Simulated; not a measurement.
## F on Ru(0001): change of the work function

How does F on the fcc site change the work function of Ru(0001) as the layer fills?

Calculated with an electronic-structure code; plane-wave DFT, PBE, built-in PAW (set soft_1); PAW set soft_1.

This is a report of a sequence of runs, with most program output left out.

## Step 1: Starting point

The cell holds 4 atoms: 4 Ru. Its edges and angles: a = 2.700 Å, b = 2.700 Å, c = 24.415 Å, α = 90.0°, β = 90.0°, γ = 60.0°. Vacuum lies along c.

## Step 2: The clean slab

The bare slab comes first, as the zero from which every change is counted. The two lowest layers are held at bulk places and the upper ones relax. The dipole correction removes the false field that a one-sided slab makes across the periodic vacuum, so each face gets a flat vacuum level of its own.

The input, input.yaml:

```yaml
crystal:
  lattice:
    - [2.7, 0.0, 0.0]
    - [1.35, 2.3382685902, 0.0]
    - [0.0, 0.0, 24.4152]
  atoms:
    - { symbol: Ru, position: [0.6666666667, 0.6666666667, 0.3686228251] }
    - { symbol: Ru, position: [0.0, 0.0, 0.4562076084] }
    - { symbol: Ru, position: [0.6666666667, 0.6666666667, 0.5437923916] }
    - { symbol: Ru, position: [0.0, 0.0, 0.6313771749] }
kpoints:
  mp_grid: { grid: [12, 12, 1] }
hamiltonian:
  xc: pbe
  pseudopotentials: { kind: paw, paw: { folder: soft_1 } }
scf:
  occupations: { method: fermi_dirac, width: 0.1 }
  convergence: { dr2_threshold: 1.0e-08 }
efield:
  axis: 3
  dipole_correction: true
  ramp_position: 0.97
  ramp_width: 0.06
relax:
  f_tol: 0.02
  max_steps: 60
  constraints: [{ sites: [0, 1] }]
output:
  write_potential: true
  write_density: true
  volumetric_format: npy
```

Started as:

```console
dft run input.yaml --threads 4 --pin off --max-ram 16384MiB --backend cpu --events-out ev --progress --plain --runs-dir out
```

Wall time 11 s (4 threads of Arm Neoverse V1, shared host); peak memory 0.46 GiB; 42 s of CPU time.

The steps of the relaxation:

| step | energy less that of the first step (eV) | largest force component (eV/Å) |
| --- | --- | --- |
| 1 | 0.0000 | 0.5365 |
| 2 | -0.0099 | 0.2666 |
| 3 | -0.0132 | 0.0173 |

Forces are held to the 6 operations that the run works with; a distortion that breaks them can't arise in this run.

The atoms that moved most (Å):

| atom | dx | dy | dz | length |
| --- | --- | --- | --- | --- |
| Ru4 | 0.000 | 0.000 | -0.034 | 0.034 |
| Ru3 | 0.000 | 0.000 | 0.019 | 0.019 |

Final coordinates:

```xyz
4
Lattice="2.7000 0.0000 0.0000 1.3500 2.3383 0.0000 0.0000 0.0000 24.4152" Properties=species:S:1:pos:R:3
Ru    2.7000    1.5588    9.0000
Ru    0.0000    0.0000   11.1384
Ru    2.7000    1.5588   13.2961
Ru    0.0000    0.0000   15.3813
```

Numbers from this step:

```yaml
energy_at_zero_smearing: -23512.8327 eV
work_function_upper_face: 5.046 eV
work_function_lower_face: 5.075 eV
dipole_along_the_normal: 0.001018 e·Å
step_between_the_vacuum_levels: -0.02918 eV
```

Running mean over 2.138 Å of the planar mean; the ramp of the sawtooth is left out. Table of electron's electrostatic potential energy less the Fermi level by z:

| z (Å) | electron's electrostatic potential energy less the Fermi level (eV) |
| --- | --- |
| 3.0 | 5.07 |
| 3.5 | 5.07 |
| 4.0 | 5.07 |
| 4.5 | 5.07 |
| 5.0 | 5.07 |
| 5.5 | 5.05 |
| 6.0 | 4.98 |
| 6.5 | 4.76 |
| 7.0 | 3.94 |
| 7.5 | 0.691 |
| 8.0 | -6.19 |
| 8.5 | -12.2 |
| 9.0 | -14.1 |
| 9.5 | -14.4 |
| 10.0 | -14.5 |
| 10.5 | -14.6 |
| 11.0 | -14.7 |
| 11.5 | -14.7 |
| 12.0 | -14.5 |
| 12.5 | -14.6 |
| 13.0 | -14.7 |
| 13.5 | -14.9 |
| 14.0 | -15.3 |
| 14.5 | -15.3 |
| 15.0 | -14.7 |
| 15.5 | -14.0 |
| 16.0 | -11.2 |
| 16.5 | -4.45 |
| 17.0 | 1.80 |
| 17.5 | 4.21 |
| 18.0 | 4.80 |
| 18.5 | 4.98 |
| 19.0 | 5.03 |
| 19.5 | 5.04 |
| 20.0 | 5.04 |
| 20.5 | 5.05 |
| 21.0 | 5.05 |

The relaxation took 3 steps and lowered the energy by 0.013 eV; the largest force on the free atoms ends at 0.017 eV/Å.

The work function of the upper face is 5.05 eV.

## Step 3: The covered slab, k-mesh 4×4×1, coverage 0.111 ML

System of this step: F/Ru(0001). The cell holds 37 atoms: 36 Ru and 1 F. Its edges and angles: a = 8.100 Å, b = 8.100 Å, c = 25.775 Å, α = 90.0°, β = 90.0°, γ = 60.0°. Vacuum lies along c.

The clean slab as it ended is repeated in the plane and the adsorbate is set on one face; the cell's size fixes the coverage, and the k-mesh shrinks with it to keep the sampling density about even. Adsorbate and upper layers relax, since the dipole depends on the height.

The input, input.yaml:

```yaml
crystal:
  lattice:
    - [8.1, 0.0, 0.0]
    - [4.05, 7.0148057706, 0.0]
    - [0.0, 0.0, 25.774763306]
  atoms:
    - { symbol: Ru, position: [0.2222222222, 0.2222222222, 0.3491787642] }
    - { symbol: Ru, position: [0.0, 0.0, 0.4321436387] }
    - { symbol: Ru, position: [0.2222222222, 0.2222222222, 0.5158555793] }
    - { symbol: Ru, position: [0.0, 0.0, 0.5967564375] }
    - { symbol: Ru, position: [0.2222222222, 0.5555555556, 0.3491787642] }
    - { symbol: Ru, position: [0.0, 0.3333333333, 0.4321436387] }
    - { symbol: Ru, position: [0.2222222222, 0.5555555556, 0.5158555793] }
    - { symbol: Ru, position: [0.0, 0.3333333333, 0.5967564375] }
[... 25 atom lines left out ...]
    - { symbol: Ru, position: [0.6666666667, 0.6666666667, 0.4321436387] }
    - { symbol: Ru, position: [0.8888888889, 0.8888888889, 0.5158555793] }
    - { symbol: Ru, position: [0.6666666667, 0.6666666667, 0.5967564375] }
    - { symbol: F, position: [0.1111111111, 0.1111111111, 0.6508212358] }
kpoints:
  mp_grid: { grid: [4, 4, 1] }
hamiltonian:
  xc: pbe
  pseudopotentials: { kind: paw, paw: { folder: soft_1 } }
scf:
  occupations: { method: fermi_dirac, width: 0.1 }
  convergence: { dr2_threshold: 1.0e-08 }
efield:
  axis: 3
  dipole_correction: true
  ramp_position: 0.97
  ramp_width: 0.06
relax:
  f_tol: 0.02
  max_steps: 60
  constraints:
    - { sites: [0, 1, 4, 5, 8, 9, 12, 13, 16, 17, 20, 21, 24, 25, 28, 29, 32, 33] }
output:
  write_potential: true
  write_density: true
  volumetric_format: npy
```

It took 10 min on 4 threads; peak memory 8.6 GiB.

This run has no spin polarisation although its electron count is odd.

The steps of the relaxation:

| step | energy less that of the first step (eV) | largest force component (eV/Å) |
| --- | --- | --- |
| 1 | 0.0000 | 3.0467 |
| 2 | -0.3239 | 1.0428 |
| 3 | -0.3408 | 0.5983 |
| 4 | -0.3951 | 0.1702 |
| 5 | -0.3969 | 0.0163 |

The run keeps the 6 symmetry operations that it works with, so distortions that break them were not tested.

The atoms that moved most (Å):

| atom | dx | dy | dz | length |
| --- | --- | --- | --- | --- |
| F37 | 0.000 | 0.000 | 0.272 | 0.272 |
| Ru24 | 0.000 | -0.027 | -0.008 | 0.028 |
| Ru32 | -0.023 | 0.013 | -0.008 | 0.028 |
| Ru20 | 0.023 | 0.013 | -0.008 | 0.028 |
| Ru35 | 0.000 | 0.000 | 0.017 | 0.017 |
| Ru31 | 0.000 | -0.001 | 0.017 | 0.017 |
| Ru23 | 0.000 | 0.000 | 0.017 | 0.017 |
| Ru11 | 0.000 | -0.002 | -0.012 | 0.012 |

The relaxed structure:

```xyz
37
Lattice="8.1000 0.0000 0.0000 4.0500 7.0148 0.0000 0.0000 0.0000 25.7748" Properties=species:S:1:pos:R:3
Ru    2.7000    1.5588    9.0000
Ru    0.0000    0.0000   11.1384
Ru    2.7019    1.5600   13.2845
Ru    0.0012    0.0007   15.3855
Ru    4.0500    3.8971    9.0000
Ru    1.3500    2.3383   11.1384
Ru    4.0483    3.8981   13.2948
Ru    1.3500    2.3369   15.3855
Ru    5.4000    6.2354    9.0000
Ru    2.7000    4.6765   11.1384
Ru    5.4000    6.2332   13.2845
Ru    2.7032    4.6747   15.3781
Ru    5.4000    1.5588    9.0000
Ru    2.7000    0.0000   11.1384
Ru    5.4000    1.5569   13.2948
Ru    2.6988    0.0007   15.3855
Ru    6.7500    3.8971    9.0000
Ru    4.0500    2.3383   11.1384
Ru    6.7517    3.8981   13.2948
Ru    4.0734    2.3518   15.3728
Ru    8.1000    6.2354    9.0000
Ru    5.4000    4.6765   11.1384
Ru    8.0996    6.2356   13.3126
Ru    5.4000    4.6496   15.3728
Ru    8.1000    1.5588    9.0000
Ru    5.4000    0.0000   11.1384
Ru    8.0981    1.5600   13.2845
Ru    5.4000    0.0037   15.3781
Ru    9.4500    3.8971    9.0000
Ru    6.7500    2.3383   11.1384
Ru    9.4500    3.8966   13.3126
Ru    6.7266    2.3518   15.3728
Ru   10.8000    6.2354    9.0000
Ru    8.1000    4.6765   11.1384
Ru   10.8004    6.2356   13.3126
Ru    8.0968    4.6747   15.3781
F     1.3500    0.7794   17.0470
```

This step gave:

```yaml
energy_at_zero_smearing: -212423.9969 eV
work_function_upper_face: 5.283 eV
work_function_lower_face: 5.063 eV
dipole_along_the_normal: -0.06912 e·Å
step_between_the_vacuum_levels: 0.2201 eV
```

Running mean over 2.138 Å of the planar mean; the ramp of the sawtooth is left out. The electron's electrostatic potential energy less the Fermi level by z:

z (Å), electron's electrostatic potential energy less the Fermi level (eV) and a bar from the least value:
```
      3.5        5.1 ##############################
      4.0        5.1 ##############################
      4.5        5.1 ##############################
      5.0        5.1 ##############################
      5.5        5.0 ##############################
      6.0        5.0 ##############################
      6.5        4.7 #############################
      7.0        3.9 ############################
      7.5        0.7 #######################
      8.0       -6.2 #############
      8.5      -12.2 #####
      9.0      -14.1 ##
      9.5      -14.4 #
     10.0      -14.5 #
     10.5      -14.6 #
     11.0      -14.7 #
     11.5      -14.7 #
     12.0      -14.5 #
     12.5      -14.5 #
     13.0      -14.7 #
     13.5      -14.9 #
     14.0      -15.3 
     14.5      -15.4 
     15.0      -14.8 #
     15.5      -14.1 ##
     16.0      -11.5 ######
     16.5       -4.9 ###############
     17.0        1.4 ########################
     17.5        3.9 ############################
     18.0        4.7 #############################
     18.5        5.1 ##############################
     19.0        5.3 ##############################
     19.5        5.3 ##############################
     20.0        5.3 ##############################
     20.5        5.3 ##############################
     21.0        5.3 ##############################
     21.5        5.3 ##############################
     22.0        5.3 ##############################
     22.5        5.3 ##############################
```

The relaxation took 5 steps and lowered the energy by 0.40 eV; the largest force on the free atoms ends at 0.016 eV/Å.

The covered face has 5.28 eV, +0.24 eV against the clean one; the bare back face has moved by -0.01 eV, a measure of how thin the slab is.

## Step 4: The covered slab, k-mesh 6×6×1, coverage 0.25 ML

System of this step: F/Ru(0001). The cell holds 17 atoms: 16 Ru and 1 F. Cell: a = 5.400 Å, b = 5.400 Å, c = 25.775 Å, α = 90.0°, β = 90.0°, γ = 60.0°. Vacuum lies along c.

Another coverage, to see how the dipoles act on each other as their distance changes.

The input, input.yaml:

```yaml
crystal:
  lattice:
    - [5.4, 0.0, 0.0]
    - [2.7, 4.6765371804, 0.0]
    - [0.0, 0.0, 25.774763306]
  atoms:
    - { symbol: Ru, position: [0.3333333333, 0.3333333333, 0.3491787642] }
    - { symbol: Ru, position: [0.0, 0.0, 0.4321436387] }
    - { symbol: Ru, position: [0.3333333333, 0.3333333333, 0.5158555793] }
    - { symbol: Ru, position: [0.0, 0.0, 0.5967564375] }
    - { symbol: Ru, position: [0.3333333333, 0.8333333333, 0.3491787642] }
    - { symbol: Ru, position: [0.0, 0.5, 0.4321436387] }
    - { symbol: Ru, position: [0.3333333333, 0.8333333333, 0.5158555793] }
    - { symbol: Ru, position: [0.0, 0.5, 0.5967564375] }
    - { symbol: Ru, position: [0.8333333333, 0.3333333333, 0.3491787642] }
    - { symbol: Ru, position: [0.5, 0.0, 0.4321436387] }
    - { symbol: Ru, position: [0.8333333333, 0.3333333333, 0.5158555793] }
    - { symbol: Ru, position: [0.5, 0.0, 0.5967564375] }
    - { symbol: Ru, position: [0.8333333333, 0.8333333333, 0.3491787642] }
    - { symbol: Ru, position: [0.5, 0.5, 0.4321436387] }
    - { symbol: Ru, position: [0.8333333333, 0.8333333333, 0.5158555793] }
    - { symbol: Ru, position: [0.5, 0.5, 0.5967564375] }
    - { symbol: F, position: [0.1666666667, 0.1666666667, 0.6508212358] }
kpoints:
  mp_grid: { grid: [6, 6, 1] }
hamiltonian:
  xc: pbe
  pseudopotentials: { kind: paw, paw: { folder: soft_1 } }
scf:
  occupations: { method: fermi_dirac, width: 0.1 }
  convergence: { dr2_threshold: 1.0e-08 }
efield:
  axis: 3
  dipole_correction: true
  ramp_position: 0.97
  ramp_width: 0.06
relax:
  f_tol: 0.02
  max_steps: 60
  constraints: [{ sites: [0, 1, 4, 5, 8, 9, 12, 13] }]
output:
  dos: { projected: true, e_range: [-8, 4] }
  write_potential: true
  write_density: true
  volumetric_format: npy
  elf: true
```

Wall time 1.8 min (4 threads); peak memory 2.5 GiB.

The steps of the relaxation:

| step | energy less that of the first step (eV) | largest force component (eV/Å) |
| --- | --- | --- |
| 1 | 0.0000 | 3.0330 |
| 2 | -0.3125 | 1.1266 |
| 3 | -0.3955 | 0.0625 |
| 4 | -0.3965 | 0.0162 |

Forces are held to the 6 operations that the run works with; a distortion that breaks them can't arise in this run.

The atoms that moved most (Å):

| atom | dx | dy | dz | length |
| --- | --- | --- | --- | --- |
| F17 | 0.000 | 0.000 | 0.291 | 0.291 |
| Ru15 | 0.000 | 0.000 | 0.055 | 0.055 |
| Ru12 | -0.023 | 0.013 | 0.002 | 0.027 |
| Ru4 | 0.023 | 0.013 | 0.002 | 0.027 |
| Ru8 | 0.000 | -0.027 | 0.002 | 0.027 |
| Ru16 | 0.000 | 0.000 | -0.018 | 0.018 |
| Ru7 | 0.000 | -0.004 | -0.004 | 0.006 |
| Ru11 | -0.004 | 0.002 | -0.004 | 0.006 |

The relaxed structure:

```xyz
17
Lattice="5.4000 0.0000 0.0000 2.7000 4.6765 0.0000 0.0000 0.0000 25.7748" Properties=species:S:1:pos:R:3
Ru    2.7000    1.5588    9.0000
Ru    0.0000    0.0000   11.1384
Ru    2.7035    1.5609   13.2919
Ru    0.0231    0.0133   15.3829
Ru    4.0500    3.8971    9.0000
Ru    1.3500    2.3383   11.1384
Ru    4.0500    3.8930   13.2919
Ru    1.3500    2.3116   15.3829
Ru    5.4000    1.5588    9.0000
Ru    2.7000    0.0000   11.1384
Ru    5.3965    1.5609   13.2919
Ru    2.6769    0.0133   15.3829
Ru    6.7500    3.8971    9.0000
Ru    4.0500    2.3383   11.1384
Ru    6.7500    3.8971   13.3514
Ru    4.0500    2.3383   15.3633
F     1.3500    0.7794   17.0660
```

This step gave:

* energy at zero smearing: -94859.8015 eV
* work function, upper face: 5.602 eV
* work function, lower face: 5.025 eV
* dipole along the normal: -0.08063 e·Å
* step between the vacuum levels: 0.5777 eV

The density of states has structure finer than the step of the table below, so its rows give means over 0.5 eV, whole bins alone (the curve runs from -8 to 1.98 eV). Peaks (eV: height): -4.48: 63.5, -4.18: 43.9, -3.40: 66.3, -2.80: 59.8, -1.53: 39.8, -0.66: 43.0, 0.99: 48.6.

Table of density of states by energy, zero at the Fermi level; means over each step:

| energy (eV) | density of states (states/eV a cell) |
| --- | --- |
| -7.5 | 0.425 |
| -7.0 | 0.955 |
| -6.5 | 2.59 |
| -6.0 | 13.6 |
| -5.5 | 23.8 |
| -5.0 | 20.1 |
| -4.5 | 22.0 |
| -4.0 | 20.2 |
| -3.5 | 19.7 |
| -3.0 | 20.6 |
| -2.5 | 24.6 |
| -2.0 | 29.7 |
| -1.5 | 26.7 |
| -1.0 | 15.6 |
| -0.5 | 19.8 |
| 0.0 | 18.8 |
| 0.5 | 17.6 |
| 1.0 | 26.9 |
| 1.5 | 25.3 |

Projected DOS per atom over height of the atomic layer and energy from the Fermi level. Layers: Ru4 Ru4 Ru4 Ru4 F from below.

Ten even steps from '0' (0.00 states/eV) to '9' (3.64 states/eV), each cell a mean:
```
22220
35530
54450
32220
42230
42230
31120
53340
64350
43440
44440
22220
22220
34432
33221
24424
14429
02316
00003
00000
00000
00000
```
Columns: height of the atomic layer (Å) from 9 to 17.1 (not evenly spaced); rows upwards: energy from the Fermi level (eV) from -7.96 to 1.95.

ELF in the ca plane at fractional y = 0.000, with atoms of Ru within 0.2 Å of it. It is the smooth field of the valence electrons, not physical close to the nuclei.

Values, 8 rows by 16 columns, each cell a mean:
```
0.30 0.27 0.45 0.48 0.28 0.27 0.37 0.55 0.19 0.02 0.00 0.00 0.00 0.00 0.00 0.00
0.34 0.30 0.28 0.29 0.26 0.35 0.28 0.30 0.23 0.06 0.00 0.00 0.00 0.00 0.00 0.00
0.31 0.28 0.31 0.32 0.26 0.31 0.30 0.35 0.21 0.05 0.00 0.00 0.00 0.00 0.00 0.00
0.32 0.28 0.49 0.51 0.28 0.29 0.39 0.57 0.19 0.02 0.00 0.00 0.00 0.00 0.00 0.00
0.30 0.27 0.45 0.48 0.28 0.27 0.40 0.55 0.17 0.18 0.02 0.00 0.00 0.00 0.00 0.00
0.34 0.30 0.28 0.29 0.27 0.34 0.27 0.28 0.36 0.52 0.08 0.00 0.00 0.00 0.00 0.00
0.31 0.28 0.31 0.32 0.27 0.30 0.30 0.35 0.30 0.45 0.06 0.00 0.00 0.00 0.00 0.00
0.32 0.28 0.48 0.51 0.28 0.28 0.41 0.56 0.17 0.10 0.01 0.00 0.00 0.00 0.00 0.00
```
Columns run along c (16.0 Å, from fractional 0.32 to 0.94 of the cell), rows up along a (5.4 Å). Atoms in or near the plane, at fractional coordinates: Ru at (0.43, 0.00), Ru at (0.60, 0.00), Ru at (0.43, 0.50), Ru at (0.60, 0.49).

Electrostatic potential energy in the ca plane at fractional y = 0.000, with atoms of Ru within 0.2 Å of it. With pseudopotentials it is smooth inside the atoms' cores, unlike the true potential.

Ten even steps from '0' (-79 eV) to '9' (10 eV), each cell a mean:
```
99999840015899999730027999999999999999999999
98889974358998889864468999999999999999999999
87678998889987678998899999999999999999999999
86568999899986568999999999999999999999999999
98788987678987788986689999999999999999999999
99899852126999899841148999999999999999999999
99999830005899999720016999999999999999999999
99999840015899999720027999999999999999999999
98889974358998889863358999999999999999999999
87678998889986678988889999999999999999999999
86568999899986578998899999999999999999999999
98788987678987788986679999999999999999999999
99899852126999899841137999999999999999999999
99999830004899999720016999999999999999999999
```
Columns run along c (16.0 Å, from fractional 0.32 to 0.94 of the cell; values clipped at the 3rd and 97th percentile), rows up along a (5.4 Å). Atoms in or near the plane, at fractional coordinates: Ru at (0.43, 0.00), Ru at (0.60, 0.00), Ru at (0.43, 0.50), Ru at (0.60, 0.49).

Valence density in the ca plane at fractional y = 0.000, with atoms of Ru within 0.2 Å of it. It is the smooth field of the valence electrons, not physical close to the nuclei.

Values in units of 1e0 e/Å³, 8 rows by 16 columns, each cell a mean:
```
0.3 0.4 3.4 4.1 0.4 0.4 1.7 5.2 0.3 0.0 0.0 0.0 0.0 0.0 0.0 0.0
1.0 0.8 0.5 0.5 0.5 1.2 0.4 0.5 0.1 0.0 0.0 0.0 0.0 0.0 0.0 0.0
0.7 0.6 0.8 1.0 0.5 0.9 0.6 1.1 0.1 0.0 0.0 0.0 0.0 0.0 0.0 0.0
0.3 0.4 4.7 5.6 0.4 0.4 2.4 7.4 0.4 0.0 0.0 0.0 0.0 0.0 0.0 0.0
0.3 0.4 3.4 4.1 0.4 0.4 2.0 5.8 0.4 0.1 0.0 0.0 0.0 0.0 0.0 0.0
1.0 0.8 0.5 0.5 0.6 1.1 0.4 0.6 0.4 0.3 0.0 0.0 0.0 0.0 0.0 0.0
0.7 0.6 0.9 1.0 0.5 0.8 0.6 1.4 0.3 0.2 0.0 0.0 0.0 0.0 0.0 0.0
0.3 0.4 4.7 5.6 0.4 0.3 2.6 7.7 0.4 0.0 0.0 0.0 0.0 0.0 0.0 0.0
```
Columns run along c (16.0 Å, from fractional 0.32 to 0.94 of the cell), rows up along a (5.4 Å). Atoms in or near the plane, at fractional coordinates: Ru at (0.43, 0.00), Ru at (0.60, 0.00), Ru at (0.43, 0.50), Ru at (0.60, 0.49).

The relaxation took 4 steps and lowered the energy by 0.40 eV; the largest force on the free atoms ends at 0.016 eV/Å.

By hand: a sheet of dipoles makes a step −p/(ε₀A) in the electron's potential. With e/ε₀ = 180.95 V·Å, p = -0.08063 e·Å and A = 25.25 Å², that is −180.95 × (-0.08063) / 25.25 = +0.578 eV, and the two vacuum levels of the run differ by +0.578 eV.

The covered face has 5.60 eV, +0.56 eV against the clean one; the bare back face has moved by -0.05 eV, a measure of how thin the slab is.

[end of part 1 of 2]

[Logs are printed without paths, hosts, clocks, repeated set-up lines and the standing remarks that a program may print on its own settings, such as how far it seeks lower states.]

[Hosts, paths, dates, database ids (printed as entryN), source tags and the programs' standing remarks are cut or masked in the printed files.]

[Maps of the electrostatic potential energy from the program leave out the sawtooth potential of an applied field or a dipole correction, so their vacuum need not be flat; planar profiles and work functions include it.]

[The density of states shown here was stored with 400 of the rows of the run's finer table, so its peaks can read low, often by over a quarter, or be missed, and its means over a window can be off by a tenth or more.]
